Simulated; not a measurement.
# Sc (model cell, started as body-centred cubic), mode at q = (0, 0.25, 0.25) of 85.9i cm⁻¹, pattern of space group no. 11: energy from the parent against largest atomic shift, fitted and tested on a withheld row

System: Sc (model cell, started as body-centred cubic), mode at q = (0, 0.25, 0.25) of 85.9i cm⁻¹, pattern of space group no. 11, 4 Sc in the cell. Cell as run: a = 3.088, b = 5.043, c = 5.913 Å, angles 90.0, 100.0, 90.0°, 4 atoms. From the study “What Sc (model cell, started as body-centred cubic) distorts into”.

Method: DFT LDA, scalar-relativistic, plane waves, PAW; PAW set soft_1. Settings shared by all rows: cutoff 420 eV, Methfessel-Paxton occupations, smearing width 0.2 eV. Each path keeps the symmetry of its pattern, so a lower phase may lie along a pattern not tried. The starting cell was built on a prototype and not taken from a measurement, so the phase need not exist.

Computed values, one withheld:

| largest atomic shift (Å) | energy from the parent (meV/atom) |
| --- | --- |
| 0 | 0.00 |
| 0.04 | -0.93 |
| 0.08 | -3.24 |
| 0.14 | -7.02 |
| 0.22 | ? |
| 0.32 | 5.81 |

What energy from the parent should the row at largest atomic shift = 0.22 Å hold? Fit a suitable law to the other rows.

**Law.** Measured from the parent, where it is zero, the energy is expanded in even powers of the amplitude, as for a mode whose two signs are alike. In symbols, E = c2 u² + c4 u⁴ + c6 u⁶, with energy from the parent in meV/atom.

**Fit.** Least squares on 4 rows gives c2 = -588.139, c4 = 13022.7 and c6 = -65674.9.

```csv
largest atomic shift (Å),computed,fit,computed − fit
0.04,-0.93,-0.908,-0.022
0.08,-3.24,-3.248,0.008
0.14,-7.02,-7.019,-0.001
0.32,5.81,5.810,0.000
```

The quadratic term is negative, so the parent is unstable along this mode; the fit's minimum lies at u = 0.17 Å, 7.71 meV/atom down.

**Prediction.** At largest atomic shift = 0.22 Å the law predicts -5.406 meV/atom. The computed value is -7.89 meV/atom, 2.484 below the prediction (46.0 % of it). The row lies between fitted rows, so this is an interpolation.

So the prediction fails: the law follows the fitted rows but not this one.

Wall times in the study that this comes from, which may hold more runs than are used here (LDA, Sc, cutoff 420 eV), all on 4 threads of Intel Xeon Platinum 8375C at 2.90GHz (Ice Lake), shared host:

| run | atoms | k-mesh | q-mesh | runs | wall time |
| --- | --- | --- | --- | --- | --- |
| SCF | 1 | 8×8×8 | – | 1 | 0.48 s |
| cell relaxation | 1 | 16×16×16 | – | 2 | 2.1 to 2.2 s each |
| DFPT phonons | 1 | 16×16×16 | 4×4×4 | 1 | 77 s |
| SCF | 2 | 14×14×8 | – | 8 | 2.2 to 2.9 s each |
| cell relaxation | 2 | 14×14×8 | – | 1 | 17 s |
| cell relaxation | 2 | 15×15×8 | – | 1 | 3.1 s |
| DFPT phonons | 2 | 15×15×8 | – | 1 | 12 s |
| SCF | 4 | 14×8×8 | – | 6 | 8.4 to 11 s each |

[Logs are printed without paths, hosts, clocks, repeated set-up lines and the standing remarks that a program may print on its own settings, such as how far it seeks lower states.]

[Hosts, paths, dates, database ids (printed as entryN), source tags and the programs' standing remarks are cut or masked in the printed files.]
